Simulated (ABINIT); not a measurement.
# YP (invented, zincblende type): electron–phonon self-energy of the band edges in ABINIT

Aim: the zero-point and thermal shift of the gap of YP (invented, zincblende type) in non-adiabatic Allen–Heine–Cardona theory. The cell was relaxed beforehand at this level; its volume lies 27.6 % under that of the starting entry.

Method: DFT PBEsol, scalar-relativistic, plane waves, PseudoDojo norm-conserving pseudopotentials, in ABINIT 10.8.3.

### Step 1. The starting structure

The structure is cubic, space group F-43m (No. 216). The conventional cell has a = 6.928 Å, b = 6.928 Å, c = 6.928 Å, α = 90.00°, β = 90.00°, γ = 90.00°. Nearest to Y lie 4 P at 3.00 Å. Nearest to P lie 4 Y at 3.00 Å. Farther neighbours are not listed.

### Step 2. Rough relaxation

The start is far from rest, so a rough relaxation on the coarse mesh comes first.

Contents of relax.abi:

```
# relaxation
ionmov 2
optcell 2
ecutsm 0.5
dilatmx 1.15
chkdilatmx 0
ntime 40
tolmxf 1.0d-04
tolvrs 1.0d-14
prtwf 0
prtden 0
chksymtnons 0

# basis, mesh and filling
ecut 36.0
ngkpt 4 4 4
nshiftk 1
shiftk 0.0 0.0 0.0
istwfk *1
occopt 1
nband 8
nstep 100
diemac 9.0
prtebands 0
prtgsr 0

# cell and atoms
acell 9.257725201 9.257725201 9.257725201
rprim 
    -0.7071067812 0.0 0.7071067812
    0.0 0.7071067812 0.7071067812
    -0.7071067812 0.7071067812 0.0
ntypat 2
znucl 39 15
natom 2
typat 1 2
xred 
    0.0 0.0 0.0
    0.25 0.25 0.25
pp_dirpath "./pseudo"
pseudos "Y.upf, P.upf"
```

Started as:

```
OMP_NUM_THREADS=1 mpirun -n 4 abinit relax.abi > relax.log
```

Numbers of over 12 decimals in the logs are rounded to 6 here.

The program printed:

```text
- input  file    -> relax.abi
- output file    -> relax.abo
- root for input  files -> relaxi
- root for output files -> relaxo

 Symmetries : space group F-4 3 m (#216); Bravais cF (face-center cubic)
================================================================================
 Values of the parameters that define the memory need of the present run
     intxc =       0    ionmov =       2      iscf =       7    lmnmax =       6
[...]
0.04688    0.09375
           xangst      3.6603210535E-31 -1.1140233849E-30  2.5940788751E-30
[...]
xcart      6.9170043241E-31 -2.1051990953E-30  4.9020986230E-30
                      -2.9395179918E+00  2.9395179918E+00  2.9395179918E+00
             xred      5.3712864690E-31  2.9669829968E-31 -6.5478406428E-31
                       2.5000000000E-01  2.5000000000E-01  2.5000000000E-01
            znucl       39.00000   15.00000

================================================================================
[key lines of the parts left out:]
pressure_GPa:  -3.5550E-04
Total energy (etotal) [Ha]= -4.77797608611267E+01
```

The job ended after 72 s (4 MPI ranks of Arm Neoverse V1, shared host; peak memory 0.14 GiB; 4.8 min of CPU time).

Relaxation path:

```csv
step,energy less that of the first step (eV),largest force (eV/Å),volume (Å³)
1,0.0000,0.0000,83.14
2,-0.1605,0.0000,80.57
3,-0.6052,0.0000,50.89
4,-0.9181,0.0000,63.54
5,-0.9482,0.0000,60.73
6,-0.9489,0.0000,60.19
7,-0.9489,0.0000,60.22
```

```csv
"conventional cell, symmetrised",before,after,change
a (Å),6.928,6.222,-10.2 %
b (Å),6.928,6.222,-10.2 %
c (Å),6.928,6.222,-10.2 %
volume (Å³/atom),41.57,30.11,-27.6 %
```

The relaxed structure:

```xyz
2
Lattice="-3.1111 0.0000 3.1111 0.0000 3.1111 3.1111 -3.1111 3.1111 0.0000" Properties=species:S:1:pos:R:3 pbc="T T T"
Y     0.0000    0.0000    0.0000
P    -1.5555    1.5555    1.5555
```

Numbers from this step:

```
free energy     : -1300.1535 eV
volume per atom : 30.11 Å³
pressure        : -3.56e-4 GPa
```

The cell shrank by 27.6 % in volume.

### Step 3. Relaxing the structure

Gaps and masses hang on the geometry, which is therefore relaxed at this level first.

Changes to relax.abi since step 2:

```diff
@@ -4,6 +4,5 @@
 ecutsm 0.5
-dilatmx 1.15
-chkdilatmx 0
+dilatmx 1.08
 ntime 40
-tolmxf 1.0d-04
+tolmxf 2.0d-06
 tolvrs 1.0d-14
@@ -27,3 +26,3 @@
 # cell and atoms
-acell 9.257725201 9.257725201 9.257725201
+acell 8.314212422 8.314212422 8.314212422
 rprim
```

The program printed:

```text
- input  file    -> relax.abi
- output file    -> relax.abo
- root for input  files -> relaxi
- root for output files -> relaxo

 Symmetries : space group F-4 3 m (#216); Bravais cF (face-center cubic)
================================================================================
 Values of the parameters that define the memory need of the present run
     intxc =       0    ionmov =       2      iscf =       7    lmnmax =       6
[...]
0.04688    0.09375
           xangst      0.0000000000E+00  0.0000000000E+00  0.0000000000E+00
[...]
xcart      0.0000000000E+00  0.0000000000E+00  0.0000000000E+00
                      -2.9395179920E+00  2.9395179920E+00  2.9395179920E+00
             xred      0.0000000000E+00  0.0000000000E+00  0.0000000000E+00
                       2.5000000000E-01  2.5000000000E-01  2.5000000000E-01
            znucl       39.00000   15.00000

================================================================================
[key lines of the parts left out:]
pressure_GPa:  -3.5513E-04
Total energy (etotal) [Ha]= -4.77797608664909E+01
```

The job ended after 8.2 s (4 MPI ranks; peak memory 0.1 GiB).

Little changed from the start: no atom moved by 0.005 Å and no cell edge by 0.1 %.

Numbers from this step:

| Property | Result |
| --- | --- |
| pressure | -3.55e-4 GPa |

### Step 4. Ground state

The ground state, with its potential written out for the Sternheimer part of the self-energy.

Contents of gs.abi:

```
# ground state
tolvrs 1.0d-16
prtden 1
prtwf 1

# basis, mesh and filling
ecut 36.0
ngkpt 4 4 4
nshiftk 1
shiftk 0.0 0.0 0.0
istwfk *1
occopt 1
nband 8
nstep 100
diemac 9.0
prtebands 0
prtgsr 0

# cell and atoms
acell 8.314212422 8.314212422 8.314212422
rprim 
    -0.7071067812 0.0 0.7071067812
    0.0 0.7071067812 0.7071067812
    -0.7071067812 0.7071067812 0.0
ntypat 2
znucl 39 15
natom 2
typat 1 2
xred 
    0.0 0.0 0.0
    0.25 0.25 0.25
pp_dirpath "./pseudo"
pseudos "Y.upf, P.upf"

prtpot 1
```

Started as:

```
OMP_NUM_THREADS=1 mpirun -n 4 abinit gs.abi > gs.log
```

The program printed:

```text
- input  file    -> gs.abi
- output file    -> gs.abo
- root for input  files -> gsi
- root for output files -> gso

 Symmetries : space group F-4 3 m (#216); Bravais cF (face-center cubic)
================================================================================
 Values of the parameters that define the memory need of the present run
     intxc =       0    ionmov =       0      iscf =       7    lmnmax =       6
     lnmax =       6     mgfft =      48  mpssoang =       3    mqgrid =    3001
[...]
wtk        0.01563    0.12500    0.06250    0.09375    0.37500    0.18750
                         0.04688    0.09375
           xangst      0.0000000000E+00  0.0000000000E+00  0.0000000000E+00
[...]
xcart      0.0000000000E+00  0.0000000000E+00  0.0000000000E+00
                      -2.9395179920E+00  2.9395179920E+00  2.9395179920E+00
             xred      0.0000000000E+00  0.0000000000E+00  0.0000000000E+00
                       2.5000000000E-01  2.5000000000E-01  2.5000000000E-01
            znucl       39.00000   15.00000

================================================================================
[key lines of the parts left out:]
pressure_GPa:  -1.2998E-02
```

Elapsed: 7.7 s, on 4 MPI ranks; peak memory 0.1 GiB.

Numbers from this step:

```
free energy : -1300.1536 eV
pressure    : -0.01300 GPa
```

The run ends at a pressure of -0.01 GPa.

### Step 5. Phonons and first-order potentials

Phonons and first-order potentials on the 4×4×4 mesh, with the field response for the long-range dipole terms.

Contents of dfpt.abi:

```
ndtset 9

# common to the responses
getwfk_filepath "gso_WFK"
nqpt 1
kptopt 3
rfphon 1
rfatpol 1 2
rfdir 1 1 1
tolvrs 1.0d-08
prtpot 1
prtwf 0
prepgkk 0

# d/dk
qpt1 0.0 0.0 0.0
kptopt1 2
rfphon1 0
rfelfd1 2
iscf1 -3
tolvrs1 0.0
tolwfr1 1.0d-18
prtwf1 1
prtpot1 0

# zone centre: displacements and field
qpt2 0.0 0.0 0.0
kptopt2 2
rfelfd2 3
getddk2 1

# the other wavevectors
qpt3 0.25 0.0 0.0
qpt4 0.5 0.0 0.0
qpt5 0.25 0.25 0.0
qpt6 0.5 0.25 0.0
qpt7 -0.25 0.25 0.0
qpt8 0.5 0.5 0.0
qpt9 -0.25 0.5 0.25
getwfq_filepath3 "gso_WFK"
getwfq_filepath4 "gso_WFK"
getwfq_filepath5 "gso_WFK"
getwfq_filepath6 "gso_WFK"
getwfq_filepath7 "gso_WFK"
getwfq_filepath8 "gso_WFK"
getwfq_filepath9 "gso_WFK"

# basis, mesh and filling
ecut 36.0
ngkpt 4 4 4
nshiftk 1
shiftk 0.0 0.0 0.0
istwfk *1
occopt 1
nband 8
nstep 100
diemac 9.0
prtebands 0
prtgsr 0

# cell and atoms
acell 8.314212422 8.314212422 8.314212422
rprim 
    -0.7071067812 0.0 0.7071067812
    0.0 0.7071067812 0.7071067812
    -0.7071067812 0.7071067812 0.0
ntypat 2
znucl 39 15
natom 2
typat 1 2
xred 
    0.0 0.0 0.0
    0.25 0.25 0.25
pp_dirpath "./pseudo"
pseudos "Y.upf, P.upf"
```

Started as:

```
OMP_NUM_THREADS=1 mpirun -n 4 abinit dfpt.abi > dfpt.log
```

The program printed:

```text
- input  file    -> dfpt.abi
- output file    -> dfpt.abo
- root for input  files -> dfpti
- root for output files -> dfpto

 DATASET    1 : space group F-4 3 m (#216); Bravais cF (face-center cubic)
================================================================================
 Values of the parameters that define the memory need for DATASET  1 (RF).
     intxc =       0      iscf =      -3    lmnmax =       6     lnmax =       6
     mgfft =      48  mpssoang =       3    mqgrid =    3001     natom =       2
[...]
[...]
                       outvars : Printing only first  50 k-points.
           xangst      0.0000000000E+00  0.0000000000E+00  0.0000000000E+00
[...]
xcart      0.0000000000E+00  0.0000000000E+00  0.0000000000E+00
                      -2.9395179920E+00  2.9395179920E+00  2.9395179920E+00
             xred      0.0000000000E+00  0.0000000000E+00  0.0000000000E+00
                       2.5000000000E-01  2.5000000000E-01  2.5000000000E-01
            znucl       39.00000   15.00000

================================================================================
```

The job ended after 12 min (4 MPI ranks; peak memory 0.16 GiB).

ε∞:

```
7.17 0.00 0.00
0.00 7.17 0.00
0.00 0.00 7.17
```

The ε∞ is isotropic, 7.17.

### Step 6. Bands for the sum, k-mesh 4×4×4

The sum over wavevectors needs wavefunctions at k + q, with a few empty bands.

Contents of nscf4_18.abi:

```
# bands on the mesh of the sum
iscf -2
getden_filepath "gso_DEN"
tolwfr 1.0d-16
nbdbuf 4
prtwf 1

# basis, mesh and filling
ecut 36.0
ngkpt 4 4 4
nshiftk 1
shiftk 0.0 0.0 0.0
istwfk *1
occopt 1
nband 22
nstep 100
diemac 9.0
prtebands 0
prtgsr 0

# cell and atoms
acell 8.314212422 8.314212422 8.314212422
rprim 
    -0.7071067812 0.0 0.7071067812
    0.0 0.7071067812 0.7071067812
    -0.7071067812 0.7071067812 0.0
ntypat 2
znucl 39 15
natom 2
typat 1 2
xred 
    0.0 0.0 0.0
    0.25 0.25 0.25
pp_dirpath "./pseudo"
pseudos "Y.upf, P.upf"
```

Started as:

```
OMP_NUM_THREADS=1 mpirun -n 4 abinit nscf4_18.abi > nscf4_18.log
```

The program printed:

```text
- input  file    -> nscf4_18.abi
- output file    -> nscf4_18.abo
- root for input  files -> nscf4_18i
- root for output files -> nscf4_18o

 Symmetries : space group F-4 3 m (#216); Bravais cF (face-center cubic)
================================================================================
 Values of the parameters that define the memory need of the present run
     intxc =       0    ionmov =       0      iscf =      -2    lmnmax =       6
     lnmax =       6     mgfft =      48  mpssoang =       3    mqgrid =    3001
[...]
typat      1  2
              wtk        0.01563    0.12500    0.06250    0.09375    0.37500    0.18750
                         0.04688    0.09375
           xangst      0.0000000000E+00  0.0000000000E+00  0.0000000000E+00
[...]
xcart      0.0000000000E+00  0.0000000000E+00  0.0000000000E+00
                      -2.9395179920E+00  2.9395179920E+00  2.9395179920E+00
             xred      0.0000000000E+00  0.0000000000E+00  0.0000000000E+00
                       2.5000000000E-01  2.5000000000E-01  2.5000000000E-01
            znucl       39.00000   15.00000

================================================================================
```

The job ended after 7.9 s (4 MPI ranks; peak memory 0.08 GiB; 31 s of CPU time).

This step gave:

```
gap on the mesh of this run : 1.515 eV
```

### Step 7. The electron–phonon self-energy, k-mesh 4×4×4, fine mesh 4×4×4

The Fan–Migdal and Debye–Waller terms at the band edges. High empty bands enter by the Sternheimer equation, and the divergence of polar coupling at the zone centre is integrated analytically.

Contents of eph_q4.abi:

```
# electron-phonon self-energy
optdriver 7
eph_task 4
getddb_filepath "merged_DDB"
getdvdb_filepath "merged_DVDB"
getwfk_filepath "nscf4_18o_WFK"
getpot_filepath "gso_POT"
ddb_ngqpt 4 4 4
eph_ngqpt_fine 4 4 4
eph_stern 1
eph_intmeth 1
zcut 0.01 eV
tmesh 0.0 100.0 9
gw_qprange 0
symsigma 1
eph_frohl_ntheta 12
nfreqsp 241
freqspmax 2.4 eV
prtphdos 0
mixprec 1
boxcutmin 1.1
tolwfr 1.0d-14

# basis, mesh and filling
ecut 36.0
ngkpt 4 4 4
nshiftk 1
shiftk 0.0 0.0 0.0
istwfk *1
occopt 1
nband 18
nstep 100
diemac 9.0
prtebands 0
prtgsr 0

# cell and atoms
acell 8.314212422 8.314212422 8.314212422
rprim 
    -0.7071067812 0.0 0.7071067812
    0.0 0.7071067812 0.7071067812
    -0.7071067812 0.7071067812 0.0
ntypat 2
znucl 39 15
natom 2
typat 1 2
xred 
    0.0 0.0 0.0
    0.25 0.25 0.25
pp_dirpath "./pseudo"
pseudos "Y.upf, P.upf"
```

Contents of mrgddb.in:

```
merged_DDB
merged
8
dfpto_DS2_DDB
dfpto_DS3_DDB
dfpto_DS4_DDB
dfpto_DS5_DDB
dfpto_DS6_DDB
dfpto_DS7_DDB
dfpto_DS8_DDB
dfpto_DS9_DDB
```

Contents of mrgdv.in:

```
merged_DVDB
merged
28
dfpto_DS2_POT1
dfpto_DS2_POT4
dfpto_DS3_POT1
dfpto_DS3_POT2
dfpto_DS3_POT4
dfpto_DS3_POT5
dfpto_DS4_POT1
dfpto_DS4_POT2
dfpto_DS4_POT4
dfpto_DS4_POT5
dfpto_DS5_POT1
dfpto_DS5_POT4
dfpto_DS6_POT1
dfpto_DS6_POT2
dfpto_DS6_POT3
dfpto_DS6_POT4
dfpto_DS6_POT5
dfpto_DS6_POT6
dfpto_DS7_POT1
dfpto_DS7_POT3
dfpto_DS7_POT4
dfpto_DS7_POT6
dfpto_DS8_POT1
dfpto_DS8_POT4
dfpto_DS9_POT1
dfpto_DS9_POT2
dfpto_DS9_POT4
dfpto_DS9_POT5
```

Started as:

```
OMP_NUM_THREADS=1 mpirun -n 4 abinit eph_q4.abi > eph_q4.log
```

The program printed:

```text
- input  file    -> eph_q4.abi
- output file    -> eph_q4.abo
- root for input  files -> eph_q4i
- root for output files -> eph_q4o

 Symmetries : space group F-4 3 m (#216); Bravais cF (face-center cubic)
================================================================================
 Values of the parameters that define the memory need of the present run
     intxc =       0    ionmov =       0      iscf =       7    lmnmax =       6
     lnmax =       6     mgfft =      27  mpssoang =       3    mqgrid =    3001
[...]
tolwfr      1.00000000E-14
            tmesh      0.00000000E+00  1.00000000E+02  9.00000000E+00
            typat      1  2
           xangst      0.0000000000E+00  0.0000000000E+00  0.0000000000E+00
[...]
xcart      0.0000000000E+00  0.0000000000E+00  0.0000000000E+00
                      -2.9395179920E+00  2.9395179920E+00  2.9395179920E+00
             xred      0.0000000000E+00  0.0000000000E+00  0.0000000000E+00
                       2.5000000000E-01  2.5000000000E-01  2.5000000000E-01
             zcut      3.67493222E-04 Hartree
            znucl       39.00000   15.00000

================================================================================
```

It took 5.8 s on 4 MPI ranks; peak memory 0.09 GiB; 23 s of CPU time.

Bands 1 to 8 are filled; E_QP and Z are left blank where the level sits near a pole and the linearised equation fails. Self energy, by row:

```csv
T (K),k1,k2,k3,band,E_KS (eV),E_QP (eV),E_QP - E_KS (eV),Re Sigma(E_KS) (eV),Im Sigma(E_KS) (eV),Z,Fan-Migdal (eV),Debye-Waller (eV)
0,0.5,0.5,0,7,3.657,3.728,0.071,0.081,-0.008,0.876,-0.179,0.26
0,0.5,0.5,0,8,3.657,3.728,0.071,0.081,-0.008,0.876,-0.179,0.26
0,0.5,0.5,0,9,5.173,5.117,-0.056,-0.073,-0.004,0.767,-0.188,0.115
300,0.5,0.5,0,7,3.657,3.754,0.097,0.152,-0.049,0.634,-1.422,1.575
300,0.5,0.5,0,8,3.657,3.754,0.097,0.152,-0.049,0.634,-1.422,1.575
300,0.5,0.5,0,9,5.173,5.096,-0.077,-0.077,-0.025,0.996,-0.915,0.838
600,0.5,0.5,0,7,3.657,3.781,0.124,0.238,-0.102,0.519,-2.869,3.107
600,0.5,0.5,0,8,3.657,3.781,0.124,0.238,-0.102,0.519,-2.869,3.107
600,0.5,0.5,0,9,5.173,-,-,-0.086,-0.064,-,-1.75,1.663
```

Non-adiabatic Allen-Heine-Cardona theory, fixed cell. Table of shift of the fundamental gap, on the mass shell by temperature:

```csv
temperature (K),"shift of the fundamental gap, on the mass shell (meV)"
0,-154
100,-169
200,-198
300,-229
400,-261
500,-293
600,-324
700,-357
800,-389
```

### Step 8. The electron–phonon self-energy, k-mesh 8×8×8, fine mesh 8×8×8

A denser mesh for the sum, with the potentials interpolated from the coarse one.

eph_q8.abi, as its differences from eph_q4.abi of step 7:

```diff
@@ -5,6 +5,6 @@
 getdvdb_filepath "merged_DVDB"
-getwfk_filepath "nscf4_18o_WFK"
+getwfk_filepath "nscf8_18o_WFK"
 getpot_filepath "gso_POT"
 ddb_ngqpt 4 4 4
-eph_ngqpt_fine 4 4 4
+eph_ngqpt_fine 8 8 8
 eph_stern 1
@@ -25,3 +25,3 @@
 ecut 36.0
-ngkpt 4 4 4
+ngkpt 8 8 8
 nshiftk 1
```

Started as:

```
OMP_NUM_THREADS=1 mpirun -n 4 abinit eph_q8.abi > eph_q8.log
```

The program printed:

```text
- input  file    -> eph_q8.abi
- output file    -> eph_q8.abo
- root for input  files -> eph_q8i
- root for output files -> eph_q8o

 Symmetries : space group F-4 3 m (#216); Bravais cF (face-center cubic)
================================================================================
 Values of the parameters that define the memory need of the present run
     intxc =       0    ionmov =       0      iscf =       7    lmnmax =       6
     lnmax =       6     mgfft =      27  mpssoang =       3    mqgrid =    3001
[...]
tolwfr      1.00000000E-14
            tmesh      0.00000000E+00  1.00000000E+02  9.00000000E+00
            typat      1  2
           xangst      0.0000000000E+00  0.0000000000E+00  0.0000000000E+00
[...]
xcart      0.0000000000E+00  0.0000000000E+00  0.0000000000E+00
                      -2.9395179920E+00  2.9395179920E+00  2.9395179920E+00
             xred      0.0000000000E+00  0.0000000000E+00  0.0000000000E+00
                       2.5000000000E-01  2.5000000000E-01  2.5000000000E-01
             zcut      3.67493222E-04 Hartree
            znucl       39.00000   15.00000

================================================================================
```

It took 18 s on 4 MPI ranks; peak memory 0.12 GiB; 71 s of CPU time.

Bands 1 to 8 are filled; E_QP and Z are left blank where the level sits near a pole and the linearised equation fails. Self energy, by row:

```csv
T (K),k1,k2,k3,band,E_KS (eV),E_QP (eV),E_QP - E_KS (eV),Re Sigma(E_KS) (eV),Im Sigma(E_KS) (eV),Z,Fan-Migdal (eV),Debye-Waller (eV)
0,0.5,0.5,0,7,3.657,3.705,0.048,0.059,-0.003,0.821,-0.214,0.272
0,0.5,0.5,0,8,3.657,3.705,0.048,0.059,-0.003,0.821,-0.214,0.272
0,0.5,0.5,0,9,5.173,5.13,-0.042,-0.053,-0.003,0.79,-0.176,0.122
300,0.5,0.5,0,7,3.657,-,-,0.158,-0.027,-,-2.094,2.252
300,0.5,0.5,0,8,3.657,-,-,0.158,-0.027,-,-2.094,2.252
300,0.5,0.5,0,9,5.173,5.122,-0.051,-0.077,-0.017,0.665,-1.306,1.229
600,0.5,0.5,0,7,3.657,-,-,0.282,-0.055,-,-4.18,4.462
600,0.5,0.5,0,8,3.657,-,-,0.282,-0.055,-,-4.18,4.462
600,0.5,0.5,0,9,5.173,5.11,-0.063,-0.115,-0.038,0.548,-2.561,2.446
```

Non-adiabatic Allen-Heine-Cardona theory, fixed cell. Table of shift of the fundamental gap, on the mass shell by temperature:

```csv
temperature (K),"shift of the fundamental gap, on the mass shell (meV)"
0,-112
100,-138
200,-183
300,-235
400,-288
500,-342
600,-397
700,-452
800,-508
```

On the mass shell the zero-point shift moves by +42 meV from the mesh before.

(Continued in part 2 of 2.)

[Launcher and loader lines and one remark on files are left out of these logs.]

[Logs are printed without paths, hosts, clocks, repeated set-up lines and the standing remarks that a program may print on its own settings, such as how far it seeks lower states.]

[Hosts, paths, dates, database ids (printed as entryN), source tags and the programs' standing remarks are cut or masked in the printed files.]
